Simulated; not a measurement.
# From PBE to G0W0: SnSe2/SnSe2/SnSe2 (1T multilayer)

How far does one-shot GW move the PBE gap of SnSe2/SnSe2/SnSe2 (1T multilayer)?

Method: PBE, then G0W0 on it, plane waves, PAW.

Report form: the programs' logs are mostly left out.

In doubt: masses and optical values from hybrid runs of this build are listed as unsure (in some of the runs), which bears on the screening that GW takes from such a start.

## Step 1: The starting structure

The cell holds 9 atoms: 3 Sn and 6 Se. Cell: a = 3.870 Å, b = 3.870 Å, c = 58.600 Å, α = 90.0°, β = 90.0°, γ = 120.0°. It derives from Se2Sn1. Regions: layer 1 (SnSe2), 3 atoms (1 Sn and 2 Se); layer 2 (SnSe2), 3 atoms (1 Sn and 2 Se); layer 3 (SnSe2), 3 atoms (1 Sn and 2 Se). Vacuum lies along c.

The start is a generated structure, not a measured one. At the settings of the band run the largest force is still 0.10 eV/Å. The Coulomb interaction is cut off across the vacuum.

## Step 2: Relaxation

The structure is relaxed first.

This step: DFT, PBE-D3(BJ), plane waves, PAW; PAW set soft_1.

The input, input.yaml:

```yaml
crystal:
  lattice:
    - [3.87, 0.0, 0.0]
    - [-1.935, 3.3515183126, 0.0]
    - [0.0, 0.0, 58.6]
  atoms:
    - { symbol: Sn, position: [0.0, 0.0, 0.3931740614] }
    - { symbol: Se, position: [0.3333333333, 0.6666666667, 0.4201365188] }
    - { symbol: Se, position: [0.6666666667, 0.3333333333, 0.3662116041] }
    - { symbol: Sn, position: [0.0, 0.0, 0.5] }
    - { symbol: Se, position: [0.3333333333, 0.6666666667, 0.5269624573] }
    - { symbol: Se, position: [0.6666666667, 0.3333333333, 0.4730375427] }
    - { symbol: Sn, position: [0.0, 0.0, 0.6068259386] }
    - { symbol: Se, position: [0.3333333333, 0.6666666667, 0.6337883959] }
    - { symbol: Se, position: [0.6666666667, 0.3333333333, 0.5798634812] }
  periodic: [true, true, false]
kpoints:
  mp_grid: { grid: [6, 6, 1] }
hamiltonian:
  xc: pbe
  dispersion: d3bj
  pseudopotentials: { kind: paw, paw: { folder: soft_1 } }
scf:
  occupations: { method: fermi_dirac, width: 0.02 }
relax:
  f_tol: 0.01
  max_steps: 100
  cell: {}
```

Started as:

```
$ dft run input.yaml --threads 3 --pin off --max-ram 92160MiB --backend cuda --events-out ev --progress --plain --runs-dir out --devices 1 --max-vram 13GiB
```

Elapsed: 19 s, on 1 × NVIDIA H100 80GB HBM3 (shared by 6 runs) with 3 threads of AMD EPYC 7R13 (Zen 3), shared host; peak memory 1.1 GiB.

The steps of the relaxation:

```tsv
step	energy less that of the first step (eV)	largest force component (eV/Å)	volume (Å³)
1	0.0000	0.1029	760.06
2	0.0122	0.3911	733.13
3	-0.0335	0.0267	747.68
4	-0.0428	0.0105	744.81
5	-0.0458	0.0092	746.80
6	-0.0460	0.0007	748.03
7*	-0.0458	0.0008	748.03
```

Relaxation steps marked * repeat the geometry before them on a plane-wave basis chosen anew for their cell, so energy and pressure can jump there. Relaxation step 2 was tried and not accepted.

The run keeps the 12 symmetry operations that it works with, so distortions that break them were not tested.

```tsv
cell as run	before	after	change
a (Å)	3.870	3.839	-0.8 %
b (Å)	3.870	3.839	-0.8 %
```

The atoms that moved most (Å, along periodic axes as changes of fractional coordinates times the final cell, across vacuum about the mean position):

```tsv
atom	dx	dy	dz	length
Se2	0.000	0.000	0.280	0.280
Se9	0.000	0.000	-0.280	0.280
Sn7	0.000	0.000	-0.266	0.266
Sn1	0.000	0.000	0.266	0.266
Se3	0.000	0.000	0.253	0.253
Se8	0.000	0.000	-0.253	0.253
Se5	0.000	0.000	0.012	0.012
Se6	0.000	0.000	-0.012	0.012
```

The program's warnings for this run: band table not solved further.

## Step 3: The PBE band structure

Levels along a band path and on the mesh show where this functional puts the band edges.

This step: DFT, PBE, plane waves, PAW; PAW set soft_1.

The cell differs from the one that the last finished run ended in (c 58.600 → 53.500 Å).

The input, input.yaml:

```yaml
crystal:
  lattice:
    - [3.839242857, 0.0, 0.0]
    - [-1.9196214285, 3.3248818455, 0.0]
    - [0.0, 0.0, 53.5]
  atoms:
    - { symbol: Sn, position: [0.0, 0.0, 0.3879636365] }
    - { symbol: Se, position: [0.3333333333, 0.6666666667, 0.4177533485] }
    - { symbol: Se, position: [0.6666666667, 0.3333333333, 0.3581780851] }
    - { symbol: Sn, position: [0.0, 0.0, 0.5] }
    - { symbol: Se, position: [0.3333333333, 0.6666666667, 0.5297559054] }
    - { symbol: Se, position: [0.6666666667, 0.3333333333, 0.4702440946] }
    - { symbol: Sn, position: [0.0, 0.0, 0.6120363635] }
    - { symbol: Se, position: [0.3333333333, 0.6666666667, 0.6418219149] }
    - { symbol: Se, position: [0.6666666667, 0.3333333333, 0.5822466515] }
  periodic: [true, true, false]
kpoints:
  mp_grid: { grid: [6, 6, 1] }
  band_path:
    path:
      - [0, 0, 0]
      - [0.5, 0, 0]
      - [0.3333333333333, 0.3333333333333, 0]
      - [0, 0, 0]
    npoints: 10
hamiltonian:
  xc: pbe
  pseudopotentials: { kind: paw, paw: { folder: soft_1 } }
scf:
  occupations: { method: fermi_dirac, width: 0.02 }
  n_extra_bands: 7
output:
  eigenvalues: true
  forces: true
  stress: true
  write_density: true
  write_potential: true
  elf: true
  volumetric_format: npy
```

Wall time 10 s (1 × NVIDIA H100 80GB HBM3 (shared by 6 runs) with 3 threads); peak memory 1.3 GiB; 10 s of CPU time.

This step gave:

```
filled bands                    : 69
gap                             : 0.6446 eV
valence top at                  : k = (0.100, 0.100, 0.000)
conduction bottom at            : M
least direct gap                : 0.9270 eV
cell height                     : 53.50 Å
thickness between outer atoms   : 15.17 Å
ionisation potential (top face) : 5.888 eV
electron affinity (top face)    : 5.243 eV
```

Over mesh and path the gap is 0.645 eV, from k = (0.100, 0.100, 0.000) to k = (0.500, 0.000, 0.000). The least direct gap found is 0.927 eV, at k = (0.450, 0.000, 0.000).

Electronic bands along the path, in eV, zero at the top of the highest nominally filled band:

```tsv
point	band 66	band 67	band 68	band 69	band 70	band 71	band 72	band 73
Γ	-0.21	-0.21	-0.15	-0.15	1.09	1.72	2.29	2.95
halfway	-0.45	-0.24	-0.22	-0.10	1.35	1.71	2.01	3.83
M	-0.80	-0.73	-0.48	-0.29	0.64	0.70	1.08	3.75
halfway	-1.05	-0.87	-0.61	-0.43	1.34	1.47	1.55	4.50
K	-0.98	-0.98	-0.46	-0.46	1.13	1.64	2.16	4.58
halfway	-1.00	-0.75	-0.28	-0.13	1.96	2.01	2.02	4.46
Γ	-0.21	-0.21	-0.15	-0.15	1.09	1.72	2.29	2.95
```

Valence density in the ca plane at fractional y = 0.000, with atoms of Sn within 0.2 Å of it. It is the smooth field of the valence electrons, not physical close to the nuclei.

Ten steps, logarithmic in the rise over the least value, from '0' (0 e/Å³) to '9' (11 e/Å³), each cell a mean:
```
00000000000000000000125898631000000011379974
00000000000000000001123566421100000011246652
00000000000000000011222233222110001122223322
00000000000000000012222211222221011222221122
00000000000000000122322111222221111222211112
00000000000000000112222111222221111222211112
00000000000000000012222222222211001122222222
00000000000000000001122344321110000112234432
00000000000000000000124787521100000011368863
00000000000000000000125899731000000012489984
```
Columns run along c (16.0 Å, from fractional 0.22 to 0.52 of the cell), rows up along a (3.8 Å). Atoms in or near the plane, at fractional coordinates: Sn at (0.39, 0.00), Sn at (0.50, 0.00).

ELF in the ca plane at fractional y = 0.000, with atoms of Sn within 0.2 Å of it. It is the smooth field of the valence electrons, not physical close to the nuclei.

Ten even steps from '0' (0.00) to '9' (0.73), each cell a mean:
```
00000000000000000000233100232100000013310013
00000000000000000012343322343210001234332233
00000000000000002356665333466652013566543345
00000000000000024789986423589984116898743347
00000000000000136899986312589995127999742247
00000000000000135899986322589995126999742247
00000000000000013578876433578873014788643346
00000000000000001234554333345431002345433334
00000000000000000001233101333100000123320023
00000000000000000000232000232100000012310013
```
Columns run along c (16.0 Å, from fractional 0.22 to 0.52 of the cell), rows up along a (3.8 Å). Atoms in or near the plane, at fractional coordinates: Sn at (0.39, 0.00), Sn at (0.50, 0.00).

## Step 4: The quasiparticle correction

G0W0 replaces the xc potential by a self-energy built once from the orbitals of the start. Levels are corrected in the window of bands that the input names, at points of the mesh.

This step: G0W0 on PBE, plane waves, PAW; PAW set soft_1.

input.yaml, the sections that differ from step 3:

```yaml
kpoints:
  mp_grid: { grid: [6, 6, 1] }
scf:
  occupations: { method: fixed }
  convergence: { dr2_threshold: 1.0e-10 }
gw:
  n_empty_bands: 908
  ecut_chi: 70.0
  qp_bands: [v3, c3]
  qp_kpoints: band_edges
  screening: { model: contour_deformation }
# crystal, hamiltonian: as in step 3
# output: removed
```

Elapsed: 63 s, on 1 × NVIDIA H100 80GB HBM3 (shared by 6 runs) with 3 threads; peak memory 3.9 GiB; 1.8 min of CPU time.

This step gave:

```
bands summed                                    : 977
plane waves in the screening matrix             : 955
q-points in the mesh                            : 36
G0W0 gap over the corrected points              : 1.232 eV
k of the valence top                            : 0, 0.1667, 0
k of the conduction bottom                      : 0, -0.5, 0
starting gap on the mesh                        : 0.6848 eV
Z at the valence top                            : 0.7180
Z at the conduction bottom                      : 0.7424
least direct G0W0 gap over the corrected points : 1.502 eV
```

Over all 7 irreducible mesh points the G0W0 gap is 1.232 eV, from k = (0.000, 0.167, 0.000) to k = (0.000, -0.500, 0.000). The PBE gap of this run on the mesh is 0.685 eV. The two states that bound the G0W0 gap lie that far apart at the start, so the correction of the gap is 1.232 − 0.685 = +0.547 eV.

Labels follow the order of the start: v1 is the top filled band, c1 the lowest empty one; levels that stay degenerate share a row, the window can cut a multiplet, doubted levels are not marked in this list, bands outside the window were not corrected, and the list may be a part of the corrected levels. The levels before and after the correction (eV, zero at the valence-band top of each column):

```tsv
	conduction bottom	valence top
Kohn-Sham	0.68	0.00
G0W0	1.23	0.00
```

```tsv
	level	occupation	energy (eV)
Kohn-Sham	(0 0.167 0) v3	2	-0.112
Kohn-Sham	(0 0.167 0) v2	2	-0.079
Kohn-Sham	(0 0.167 0) v1	2	0.000
Kohn-Sham	(0 0.167 0) c1	0	1.912
Kohn-Sham	(0 0.167 0) c2	0	2.131
Kohn-Sham	(0 0.167 0) c3	0	2.337
Kohn-Sham	(0 -0.5 0) v3	2	-0.688
Kohn-Sham	(0 -0.5 0) v2	2	-0.441
Kohn-Sham	(0 -0.5 0) v1	2	-0.248
Kohn-Sham	(0 -0.5 0) c1	0	0.685
Kohn-Sham	(0 -0.5 0) c2	0	0.737
Kohn-Sham	(0 -0.5 0) c3	0	1.118
G0W0	(0 0.167 0) v3	2	-0.130
G0W0	(0 0.167 0) v2	2	-0.089
G0W0	(0 0.167 0) v1	2	0.000
G0W0	(0 0.167 0) c1	0	2.582
G0W0	(0 0.167 0) c2	0	2.840
G0W0	(0 0.167 0) c3	0	3.054
G0W0	(0 -0.5 0) v3	2	-0.731
G0W0	(0 -0.5 0) v2	2	-0.486
G0W0	(0 -0.5 0) v1	2	-0.270
G0W0	(0 -0.5 0) c1	0	1.232
G0W0	(0 -0.5 0) c2	0	1.299
G0W0	(0 -0.5 0) c3	0	1.690
```

The parts of the quasiparticle energy for the two states that bound the G0W0 gap, in eV on the run's own scale (QP = start + Σx + Σc − Vxc, with Σc at the quasiparticle energy):

```tsv
edge	k	band	start	Σx	Σc	Vxc	Z	QP
valence top	(0.000, 0.167, 0.000)	69	−5.928	−17.528	1.655	−15.594	0.718	−6.207
conduction bottom	(0.000, -0.500, 0.000)	70	−5.243	−11.281	−2.621	−14.169	0.742	−4.975
```

## Step 5: Spin-orbit coupling in PBE

This run has two-component orbitals with spin-orbit coupling.

This step: DFT, PBE with spin-orbit coupling, plane waves, PAW; PAW set soft_1.

input.yaml, as its differences from that of step 4:

```diff
@@ -18,13 +18,22 @@
   mp_grid: { grid: [6, 6, 1] }
+  band_path:
+    path:
+      - [0.0, 0.0, 0.0]
+      - [0.5, 0.0, 0.0]
+      - [0.3333333333, 0.3333333333, 0.0]
+      - [0.1, 0.1, 0.0]
+      - [0.45, 0.0, 0.0]
+    npoints: 1
 hamiltonian:
   xc: pbe
-  pseudopotentials: { kind: paw, paw: { folder: soft_1 } }
+  pseudopotentials: { kind: paw_fr, paw: { folder: soft_1 } }
 scf:
-  occupations: { method: fixed }
-  convergence: { dr2_threshold: 1.0e-10 }
-gw:
-  n_empty_bands: 908
-  ecut_chi: 70.0
-  qp_bands: [v3, c3]
-  qp_kpoints: band_edges
-  screening: { model: contour_deformation }
+  occupations: { method: fermi_dirac, width: 0.02 }
+  n_extra_bands: 14
+magnetization:
+  noncollinear: true
+  spin_orbit: true
+output:
+  eigenvalues: true
+  forces: true
+  stress: true
```

Wall time 22 s (1 × NVIDIA H100 80GB HBM3 (shared by 6 runs) with 3 threads); peak memory 1.5 GiB.

Numbers from this step:

```
gap                             : 0.6258 eV
valence top at                  : k = (0.000, 0.167, 0.000)
conduction bottom at            : M
least direct gap                : 0.9355 eV
cell height                     : 53.50 Å
thickness between outer atoms   : 15.17 Å
ionisation potential (top face) : 5.851 eV
electron affinity (top face)    : 5.225 eV
```

Over mesh and listed points the gap is 0.626 eV, from k = (0.000, 0.167, 0.000) to k = (0.500, 0.000, 0.000). The least direct gap found is 0.935 eV, at k = (0.450, 0.000, 0.000). PBE+SOC against PBE: 0.626 − 0.645 = −0.019 eV. Mesh, set of files and cutoff are the same, but the valence top lies at another k point, so this need not be the shift of one pair of states. The spin-orbit run sees mesh and listed points alone, so its gap is an upper bound: the coupling can move an edge off these points, and the change over the zone, its sign included where it is small, is not known.

## Step 6: The runs together

Each gap is the least one over the points named; times are wall times on shared hosts, not benchmarks. A G0W0 time includes the run's own self-consistent start. Runs with listed points see these and the mesh alone, so an edge that moves elsewhere is missed. Rows marked * are further runs, not shown as steps, whose inputs differ from the G0W0 step on the same start in the columns given; solver thresholds can differ too. Symmetry makes (0.500, 0.000, 0.000) and (0.000, -0.500, 0.000) one point.

```tsv
level	mesh	files, cutoff	bands summed, screening	points	gap (eV)	valence top	conduction bottom	least direct gap (eV)	time
PBE	6×6×1	soft_1 PAW, 420 eV	-	mesh and path	0.645	(0.100, 0.100, 0.000)	(0.500, 0.000, 0.000)	0.927	10 s
PBE+SOC	6×6×1	soft_1 PAW, 420 eV	-	mesh and listed points	0.626	(0.000, 0.167, 0.000)	(0.500, 0.000, 0.000)	0.935	22 s
G0W0@PBE*	6×6×1	soft_1 PAW, 420 eV	432, 38 eV	all 7 irreducible mesh points	1.213	(0.000, 0.167, 0.000)	(0.000, -0.500, 0.000)	1.500	97 s
G0W0@PBE	6×6×1	soft_1 PAW, 420 eV	977, 70 eV	all 7 irreducible mesh points	1.232	(0.000, 0.167, 0.000)	(0.000, -0.500, 0.000)	1.502	63 s
```

## Step 7: Results

* PBE gap over mesh and path: 0.645 eV, from k = (0.100, 0.100, 0.000) to k = (0.500, 0.000, 0.000)
* G0W0@PBE gap over all 7 irreducible mesh points: 1.232 eV, from k = (0.000, 0.167, 0.000) to k = (0.000, -0.500, 0.000)
* PBE+SOC gap over mesh and listed points: 0.626 eV
* GW settings: 6×6×1 mesh, 908 empty bands, screening to 70 eV, PAW set soft_1 files
* known limits: finite bands, screening cutoff and k mesh; no spin-orbit coupling in G0W0; screening cutoff under 40 eV in some runs

**Reading.** Over all 7 irreducible mesh points the G0W0 gap is 1.232 eV, from k = (0.000, 0.167, 0.000) to k = (0.000, -0.500, 0.000). The PBE gap of this run on the mesh is 0.685 eV. The two states that bound the G0W0 gap lie that far apart at the start, so the correction of the gap is 1.232 − 0.685 = +0.547 eV. The valence state moves by −6.207 − (−5.928) = −0.279 eV and the conduction state by −4.975 − (−5.243) = +0.268 eV, on the run's own scale; with 432 bands the edge states move by +0.019 and +0.547 eV, so the split between the edges depends on the bands and cutoff. Over mesh and path, PBE puts the valence top at k = (0.100, 0.100, 0.000), where no G0W0 correction was computed. The G0W0 gap over the whole zone is therefore not known from this run; at its settings it can only be equal to or under the 1.232 eV found, and no correction is carried over from another point. For the start itself the gap is 0.645 eV over mesh and path and 0.685 eV on the mesh of the G0W0 run. From 432 bands and 38 eV to 977 bands and 70 eV the gap moves by 1.232 − 1.213 = +0.019 eV; bands and screening cutoff rise together, so their parts are not told apart. Two runs can't test a law of convergence, so the limit is not known. G0W0 on other starts in this series, not shown as steps and not all at these settings: 1.590 eV on HSE06 (6×6×1, soft_1 PAW, 491 bands, 42 eV). PBE+SOC against PBE: 0.626 − 0.645 = −0.019 eV. Mesh, set of files and cutoff are the same, but the valence top lies at another k point, so this need not be the shift of one pair of states. The spin-orbit run sees mesh and listed points alone, so its gap is an upper bound: the coupling can move an edge off these points, and the change over the zone, its sign included where it is small, is not known. What spin-orbit coupling does to the G0W0 levels was not computed, so no sum with the G0W0 gap is formed. The G0W0 runs are scalar-relativistic. No pair of G0W0 runs that differ in the mesh alone is shown (6×6×1 is a supercell whose nearest images lie 23 Å apart), so the error from the mesh is not known here. G0W0 is shown with one set of atomic data (soft_1 PAW), so the error from the files is not known here. A screening cutoff under 40 eV is crude: G0W0@PBE with 432 bands at 38 eV.

[Paths, hosts, dates, memory and timing lines, banners, echoed tables and standing remarks are left out of the program output.]

[Logs are printed without paths, hosts, clocks, repeated set-up lines and the standing remarks that a program may print on its own settings, such as how far it seeks lower states.]

[Runs of the session that timed out or met a known fault of the program may be left out.]

[Cells called generated may have been cut or substituted from an entry of the Crystallography Open Database or the Materials Project.]

[Hosts, paths, dates, database ids (printed as entryN), source tags and the programs' standing remarks are cut or masked in the printed files.]
